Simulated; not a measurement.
Computed results, one entry a study.

### 6-layer 2H-WSSe (2H stacking) in a perpendicular field

The cell holds 18 atoms: 6 Se, 6 W and 6 S. Cell: a = 3.216 Å, b = 3.216 Å, c = 52.390 Å, α = 90.0°, β = 90.0°, γ = 120.0°. Regions: layer 1: 2H-WSSe, 3 atoms (1 Se, 1 W and 1 S); layer 2: 2H-WSSe, 3 atoms (1 Se, 1 W and 1 S); layer 3: 2H-WSSe, 3 atoms (1 Se, 1 W and 1 S); layer 4: 2H-WSSe, 3 atoms (1 Se, 1 W and 1 S); layer 5: 2H-WSSe, 3 atoms (1 Se, 1 W and 1 S); layer 6: 2H-WSSe, 3 atoms (1 Se, 1 W and 1 S). Vacuum lies along c.

```
method                                     : plane-wave DFT, PBE-D3(BJ), built-in PAW (and 1 further level or step)
program                                    : unnamed code
settings of one run                        : cutoff 420 eV, 18×18×1 k-mesh, Fermi-Dirac occupations, smearing width 0.02585 eV, 6 layers, stack 6-layer 2H-WSSe (2H stacking), PAW set soft 2
cost                                       : 6 runs, 79 min in all on 4 threads of Arm Neoverse V1, shared host (the runs of this entry)
notes                                      : The program’s warnings: xc potential rough in thin density. There is no gap over 0.03 eV, with or without the field. The main runs have no spin polarisation; a magnetic state could lie lower and would change these results. Spin-orbit coupling is left out, which matters for the bands of elements this heavy.
gap without field                          : none
work function, upper face                  : 5.64 eV
step between the vacuum levels             : 2.27 eV
equivalent conductor thickness, atoms held : 36.3 Å
```

The induced dipole equals that of a perfect conductor 36.31 Å thick, while the outer atoms lie 34.39 Å apart. The two faces differ: the vacuum level above lies 2.27 eV higher than the one below.

[Logs are printed without paths, hosts, clocks, repeated set-up lines and the standing remarks that a program may print on its own settings, such as how far it seeks lower states.]

[Hosts, paths, dates, database ids (printed as entryN), source tags and the programs' standing remarks are cut or masked in the printed files.]

[Maps of the electrostatic potential energy from the program leave out the sawtooth potential of an applied field or a dipole correction, so their vacuum need not be flat; planar profiles and work functions include it.]
